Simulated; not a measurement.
# Sr on Ni(111): change of the work function, part 2 of 2

How does one ordered layer of Sr (fcc site) change the work function of Ni(111), and what dipole does each adsorbate carry?

Plane-wave DFT, RPBE, built-in PAW (the session's first sound run).

So far, work function, upper face (eV): step 2 (the clean slab, RPBE) 4.91; step 3 (adsorbate added, RPBE) 2.53; step 6 (the 0.25 ML cell at another level of theory, cutoff 420 eV, functional PBEsol) 2.60; step 7 (the 0.25 ML cell at another level of theory, cutoff 1400 eV, functional PBE, PBE norm-conserving) 2.59.

### Step 8. Varying the input: scf.mixing.algorithm = "msr1" and scf.mixing.beta = 0.2

This step: plane-wave DFT, RPBE, built-in PAW.

A run with a changed input: it repeats the earlier run at 0.25 ML with scf.mixing.algorithm to msr1 and scf.mixing.beta to 0.2; its output block differs too.

Input file input.yaml:

```yaml
crystal:
  lattice:
    - [4.9780317395, 0.0, 0.0]
    - [2.4890158698, 4.3111019473, 0.0]
    - [0.0, 0.0, 27.1557649801]
  atoms:
    - { symbol: Ni, position: [0.0, 0.0, 0.3314213393], spin: 0.71 }
    - { symbol: Ni, position: [0.1666666667, 0.1666666667, 0.4062589639], spin: 0.72 }
    - { symbol: Ni, position: [0.3333333333, 0.3333333333, 0.4820788323], spin: 0.72 }
    - { symbol: Ni, position: [0.0, 0.0, 0.5571632167], spin: 0.71 }
    - { symbol: Ni, position: [0.0, 0.5, 0.3314213393], spin: 0.71 }
    - { symbol: Ni, position: [0.1666666667, 0.6666666667, 0.4062589639], spin: 0.72 }
    - { symbol: Ni, position: [0.3333333333, 0.8333333333, 0.4820788323], spin: 0.72 }
    - { symbol: Ni, position: [0.0, 0.5, 0.5571632167], spin: 0.71 }
    - { symbol: Ni, position: [0.5, 0.0, 0.3314213393], spin: 0.71 }
    - { symbol: Ni, position: [0.6666666667, 0.1666666667, 0.4062589639], spin: 0.72 }
    - { symbol: Ni, position: [0.8333333333, 0.3333333333, 0.4820788323], spin: 0.72 }
    - { symbol: Ni, position: [0.5, 0.0, 0.5571632167], spin: 0.71 }
    - { symbol: Ni, position: [0.5, 0.5, 0.3314213393], spin: 0.71 }
    - { symbol: Ni, position: [0.6666666667, 0.6666666667, 0.4062589639], spin: 0.72 }
    - { symbol: Ni, position: [0.8333333333, 0.8333333333, 0.4820788323], spin: 0.72 }
    - { symbol: Ni, position: [0.5, 0.5, 0.5571632167], spin: 0.71 }
    - { symbol: Sr, position: [0.1666666667, 0.1666666667, 0.6685786607] }
magnetization:
  spin_polarized: true
kpoints:
  mp_grid: { grid: [7, 7, 1] }
hamiltonian:
  xc: rpbe
scf:
  occupations: { method: fermi_dirac, width: 0.1 }
  convergence: { dr2_threshold: 1.0e-08 }
  mixing: { algorithm: msr1, beta: 0.2 }
efield:
  axis: 3
  dipole_correction: true
  ramp_position: 0.97
  ramp_width: 0.06
relax:
  f_tol: 0.02
  max_steps: 60
  constraints: [{ sites: [0, 1, 4, 5, 8, 9, 12, 13] }]
output:
  bader: true
  dos: { projected: true, e_range: [-8, 4] }
  write_potential: true
  write_density: true
  volumetric_format: npy
```

Run with:

```bash
$ dft run input.yaml --threads 8 --pin off --max-ram 12288MiB --backend cpu --events-out ev --progress --plain --runs-dir out
```

Run time: 2.9 min. Hardware: 8 threads of Intel Xeon 6975P-C (Granite Rapids), shared host; peak memory 5.1 GiB.

Step by step:

| step | energy less that of the first step (eV) | largest force component (eV/Å) |
| --- | --- | --- |
| 1 | 0.0000 | 0.9739 |
| 2 | -0.1562 | 0.8310 |
| 3 | -0.2592 | 0.6476 |
| 4 | -0.3468 | 0.1906 |
| 5 | -0.3554 | 0.0274 |
| 6 | -0.3558 | 0.0051 |

The run keeps the 6 symmetry operations that it works with, so distortions that break them were not tested.

The atoms that moved most (Å):

| atom | dx | dy | dz | length |
| --- | --- | --- | --- | --- |
| Sr17 | 0.000 | 0.000 | -0.532 | 0.532 |
| Ni16 | 0.000 | 0.000 | 0.151 | 0.151 |
| Ni15 | 0.000 | 0.000 | -0.036 | 0.036 |
| Ni4 | -0.016 | -0.009 | -0.013 | 0.022 |
| Ni8 | 0.000 | 0.018 | -0.013 | 0.022 |
| Ni12 | 0.016 | -0.009 | -0.013 | 0.022 |
| Ni7 | 0.000 | -0.008 | 0.015 | 0.017 |
| Ni11 | -0.007 | 0.004 | 0.015 | 0.017 |

Final coordinates:

```xyz
17
Lattice="4.9780 0.0000 0.0000 2.4890 4.3111 0.0000 0.0000 0.0000 27.1558" Properties=species:S:1:pos:R:3
Ni    0.0000    0.0000    9.0000
Ni    1.2445    0.7185   11.0323
Ni    2.4964    1.4413   13.1062
Ni   -0.0157   -0.0090   15.1172
Ni    1.2445    2.1556    9.0000
Ni    2.4890    2.8741   11.0323
Ni    3.7335    3.5841   13.1062
Ni    1.2445    2.1736   15.1172
Ni    2.4890    0.0000    9.0000
Ni    3.7335    0.7185   11.0323
Ni    4.9707    1.4413   13.1062
Ni    2.5047   -0.0090   15.1172
Ni    3.7335    2.1556    9.0000
Ni    4.9780    2.8741   11.0323
Ni    6.2225    3.5926   13.0547
Ni    3.7335    2.1556   15.2814
Sr    1.2445    0.7185   17.6236
```

Numbers from this step:

| Property | Result |
| --- | --- |
| energy at zero smearing | -97063.5277 eV |
| total moment | 9.814 μB |
| work function, upper face | 2.532 eV |
| work function, lower face | 4.896 eV |
| dipole along the normal | 0.2804 e·Å |
| step between the vacuum levels | -2.364 eV |

The density of states has structure finer than the step of the table below, so its rows give means over 0.25 eV, whole bins alone (the curve runs from -8 to 1.98 eV). Peaks (eV: height): total -2.050: 62.7, -1.860: 63.5, -1.560: 84.2, -1.230: 60.3, -0.930: 85.3, -0.780: 65.3, -0.600: 83.1; up -2.470: 28.6, -2.260: 31.1, -2.050: 44.8, -1.560: 42.8, -1.080: 32.8, -0.780: 42.3, -0.600: 55.7; down -1.860: 35.5, -1.560: 41.4, -1.410: 31.8, -0.930: 60.2, -0.630: 36.1, -0.480: 30.6, 0.120: 54.0.

Density of states against energy, zero at the Fermi level; means over each step; values in states/eV a cell:

| energy (eV) | total | up | down |
| --- | --- | --- | --- |
| -7.75 | 0.876 | 0.436 | 0.441 |
| -7.50 | 0.942 | 0.472 | 0.470 |
| -7.25 | 1.40 | 0.634 | 0.763 |
| -7.00 | 2.08 | 1.05 | 1.03 |
| -6.75 | 2.15 | 0.968 | 1.18 |
| -6.50 | 1.84 | 0.963 | 0.879 |
| -6.25 | 2.89 | 1.46 | 1.44 |
| -6.00 | 1.17 | 0.629 | 0.538 |
| -5.75 | 1.91 | 0.735 | 1.17 |
| -5.50 | 5.00 | 2.56 | 2.45 |
| -5.25 | 3.67 | 1.87 | 1.79 |
| -5.00 | 2.52 | 1.39 | 1.13 |
| -4.75 | 8.50 | 5.23 | 3.27 |
| -4.50 | 10.7 | 6.57 | 4.16 |
| -4.25 | 9.52 | 7.51 | 2.02 |
| -4.00 | 21.6 | 12.4 | 9.15 |
| -3.75 | 21.5 | 15.0 | 6.51 |
| -3.50 | 20.1 | 10.7 | 9.42 |
| -3.25 | 26.6 | 14.0 | 12.7 |
| -3.00 | 23.6 | 11.8 | 11.8 |
| -2.75 | 29.7 | 16.6 | 13.1 |
| -2.50 | 37.3 | 21.9 | 15.3 |
| -2.25 | 42.1 | 27.3 | 14.8 |
| -2.00 | 49.9 | 29.9 | 20.0 |
| -1.75 | 38.3 | 15.1 | 23.2 |
| -1.50 | 49.5 | 20.1 | 29.4 |
| -1.25 | 42.6 | 23.7 | 18.9 |
| -1.00 | 51.3 | 26.7 | 24.6 |
| -0.75 | 53.9 | 36.3 | 17.6 |
| -0.50 | 45.2 | 19.5 | 25.7 |
| -0.25 | 25.8 | 3.77 | 22.0 |
| 0.00 | 29.9 | 2.90 | 27.0 |
| 0.25 | 27.9 | 4.12 | 23.8 |
| 0.50 | 7.64 | 4.11 | 3.53 |
| 0.75 | 9.72 | 2.95 | 6.77 |
| 1.00 | 7.67 | 3.57 | 4.11 |
| 1.25 | 6.59 | 3.57 | 3.02 |
| 1.50 | 9.78 | 4.59 | 5.19 |
| 1.75 | 7.60 | 1.90 | 5.70 |

Projected DOS per atom over height of the atomic layer and energy from the Fermi level. Layers: Ni4 Ni4 Ni4 Ni4 Sr from below.

Ten even steps from '0' (0.00 states/eV) to '9' (3.56 states/eV), each cell a mean:
```
00000
00000
10110
22221
54441
76790
97680
97770
86691
66670
45540
34430
24420
13310
12110
00000
00000
00000
00000
00000
00000
00000
```
Columns: height of the atomic layer (Å) from 9 to 17.6 (not evenly spaced); rows upwards: energy from the Fermi level (eV) from -7.96 to 1.95.

Projected DOS per atom, spin up over height of the atomic layer and energy from the Fermi level. Layers: Ni4 Ni4 Ni4 Ni4 Sr from below.

Values in states/eV, 22 rows by 5 columns, each cell a mean:
```
0.08 0.07 0.06 0.09 0.08
0.15 0.12 0.13 0.14 0.04
0.11 0.13 0.14 0.13 0.17
0.20 0.14 0.17 0.26 0.23
0.14 0.15 0.15 0.18 0.33
1.01 1.08 1.29 1.45 0.21
2.10 1.61 1.49 1.95 0.08
1.54 1.22 1.30 1.28 0.05
1.65 1.03 1.12 1.58 0.34
1.79 1.53 1.41 1.76 0.15
0.86 1.10 1.10 1.00 0.05
0.80 0.79 0.89 0.75 0.00
0.63 1.10 1.01 0.57 0.01
0.44 0.81 0.72 0.36 0.01
0.26 0.51 0.46 0.23 0.02
0.09 0.11 0.11 0.09 0.01
0.12 0.15 0.15 0.12 0.02
0.04 0.06 0.06 0.04 0.00
0.05 0.09 0.08 0.06 0.01
0.05 0.08 0.07 0.05 0.01
0.02 0.05 0.05 0.02 0.00
0.01 0.05 0.04 0.01 0.00
```
Columns: height of the atomic layer (Å) from 9 to 17.6 (not evenly spaced); rows upwards: energy from the Fermi level (eV) from -7.96 to 1.95.

Projected DOS per atom, spin down over height of the atomic layer and energy from the Fermi level. Layers: Ni4 Ni4 Ni4 Ni4 Sr from below.

Ten even steps from '0' (0.00 states/eV) to '9' (2.02 states/eV), each cell a mean:
```
00000
00000
11110
33321
87771
85680
54450
96770
66581
34441
33330
24420
12210
12210
01100
00000
00000
00000
00000
00000
00000
00000
```
Columns: height of the atomic layer (Å) from 9 to 17.6 (not evenly spaced); rows upwards: energy from the Fermi level (eV) from -7.96 to 1.95.

| quantity | this run | earlier run | difference |
| --- | --- | --- | --- |
| work function, upper face (eV) | 2.532 | 2.532 | -3.1e-4 |
| work function, lower face (eV) | 4.896 | 4.896 | 4.6e-4 |
| dipole along the normal (e·Å) | 0.2804 | 0.2803 | 9.1e-5 |
| total moment (μB) | 9.814 | 9.814 | 9.4e-5 |

Nothing in the table moves by 0.01 in its unit (for the dipole 0.5 % and 5e-5 e·Å). The run took 109 SCF cycles against 106.

### Step 9. Varying the input

This step: plane-wave DFT, RPBE, built-in PAW, but for the change named below.

System of this step: Ni(111). The cell holds 4 atoms: 4 Ni. Its edges and angles: a = 2.489 Å, b = 2.489 Å, c = 24.097 Å, α = 90.0°, β = 90.0°, γ = 60.0°. Vacuum lies along c.

Another changed input: it repeats the earlier run at 0 ML with scf.mixing.preconditioner to kerker_dos, accuracy to high and hamiltonian.dispersion to d3bj.

Input file input.yaml:

```yaml
crystal:
  lattice:
    - [2.4890158698, 0.0, 0.0]
    - [1.2445079349, 2.1555509736, 0.0]
    - [0.0, 0.0, 24.0968188426]
  atoms:
    - { symbol: Ni, position: [0.0, 0.0, 0.3734932839], spin: 0.7 }
    - { symbol: Ni, position: [0.3333333333, 0.3333333333, 0.4578310946], spin: 0.7 }
    - { symbol: Ni, position: [0.6666666667, 0.6666666667, 0.5421689054], spin: 0.7 }
    - { symbol: Ni, position: [0.0, 0.0, 0.6265067161], spin: 0.7 }
magnetization:
  spin_polarized: true
kpoints:
  mp_grid: { grid: [14, 14, 1] }
hamiltonian:
  xc: rpbe
  dispersion: d3bj
scf:
  occupations: { method: fermi_dirac, width: 0.1 }
  convergence: { dr2_threshold: 1.0e-08 }
  mixing: { preconditioner: kerker_dos }
efield:
  axis: 3
  dipole_correction: true
  ramp_position: 0.97
  ramp_width: 0.06
relax:
  f_tol: 0.02
  max_steps: 60
  constraints: [{ sites: [0, 1] }]
output:
  write_potential: true
  write_density: true
  volumetric_format: npy
accuracy: high
```

The job ended after 51 s (8 threads; peak memory 1.1 GiB).

Relaxation path:

| step | energy less that of the first step (eV) | largest force component (eV/Å) |
| --- | --- | --- |
| 1 | 0.0000 | 0.5833 |
| 2 | -0.0671 | 0.3523 |
| 3 | -0.0930 | 0.0488 |
| 4 | -0.0935 | 0.0040 |

Forces are held to the 6 operations that the run works with; a distortion that breaks them can't arise in this run.

The atoms that moved most (Å):

| atom | dx | dy | dz | length |
| --- | --- | --- | --- | --- |
| Ni4 | 0.000 | 0.000 | -0.229 | 0.229 |
| Ni3 | 0.000 | 0.000 | -0.130 | 0.130 |

Final coordinates:

```
Ni
1.0
     2.48902    0.00000    0.00000
     1.24451    2.15555    0.00000
     0.00000    0.00000   24.09682
Ni
4
Cartesian
  0.0000 0.0000 9.0000
  1.2445 0.7185 11.0323
  2.4890 1.4370 12.9342
  0.0000 0.0000 14.8677
```

Numbers from this step:

- energy at zero smearing: -23385.5870 eV
- total moment: 2.645 μB
- site moments: 0.7010, 0.7089, 0.7088, 0.7077 μB
- work function, upper face: 4.865 eV
- work function, lower face: 4.897 eV
- dipole along the normal: 9.59e-4 e·Å
- step between the vacuum levels: -0.03236 eV

| quantity | this run | earlier run | difference |
| --- | --- | --- | --- |
| work function, upper face (eV) | 4.865 | 4.909 | -0.044 |
| dipole along the normal (e·Å) | 9.59e-4 | -5.05e-5 | 0.0010 |
| total moment (μB) | 2.645 | 2.684 | -0.039 |

What moves beyond 0.01 in its unit (for the dipole 0.5 % and 5e-5 e·Å): dipole along the normal (+0.00101 e·Å), work function, upper face (-0.0438 eV) and total moment (-0.0393 μB).

### Step 10. What came out

| Property | Result |
| --- | --- |
| work function of the clean face | 4.91 eV |
| work function at 0.25 ML | 2.53 eV |
| dipole per adsorbate at 0.25 ML, positive end outwards | 1.35 D |

**Reading.** Sr lowers the work function of Ni(111) at the lowest coverage, by 2.38 eV: the adsorbate layer has its positive end outwards. One coverage alone was completed, so no trend follows. The slab has 4 layers, at the tabulated experimental lattice constant, one starting site was run, and quantum-size effects of a slab this thin can reach one or two tenths of an eV. The magnetic order is the one reached from the typed start; other orders were not compared.

[Logs are printed without paths, hosts, clocks, repeated set-up lines and the standing remarks that a program may print on its own settings, such as how far it seeks lower states.]

[Hosts, paths, dates, database ids (printed as entryN), source tags and the programs' standing remarks are cut or masked in the printed files.]

[Maps of the electrostatic potential energy from the program leave out the sawtooth potential of an applied field or a dipole correction, so their vacuum need not be flat; planar profiles and work functions include it.]
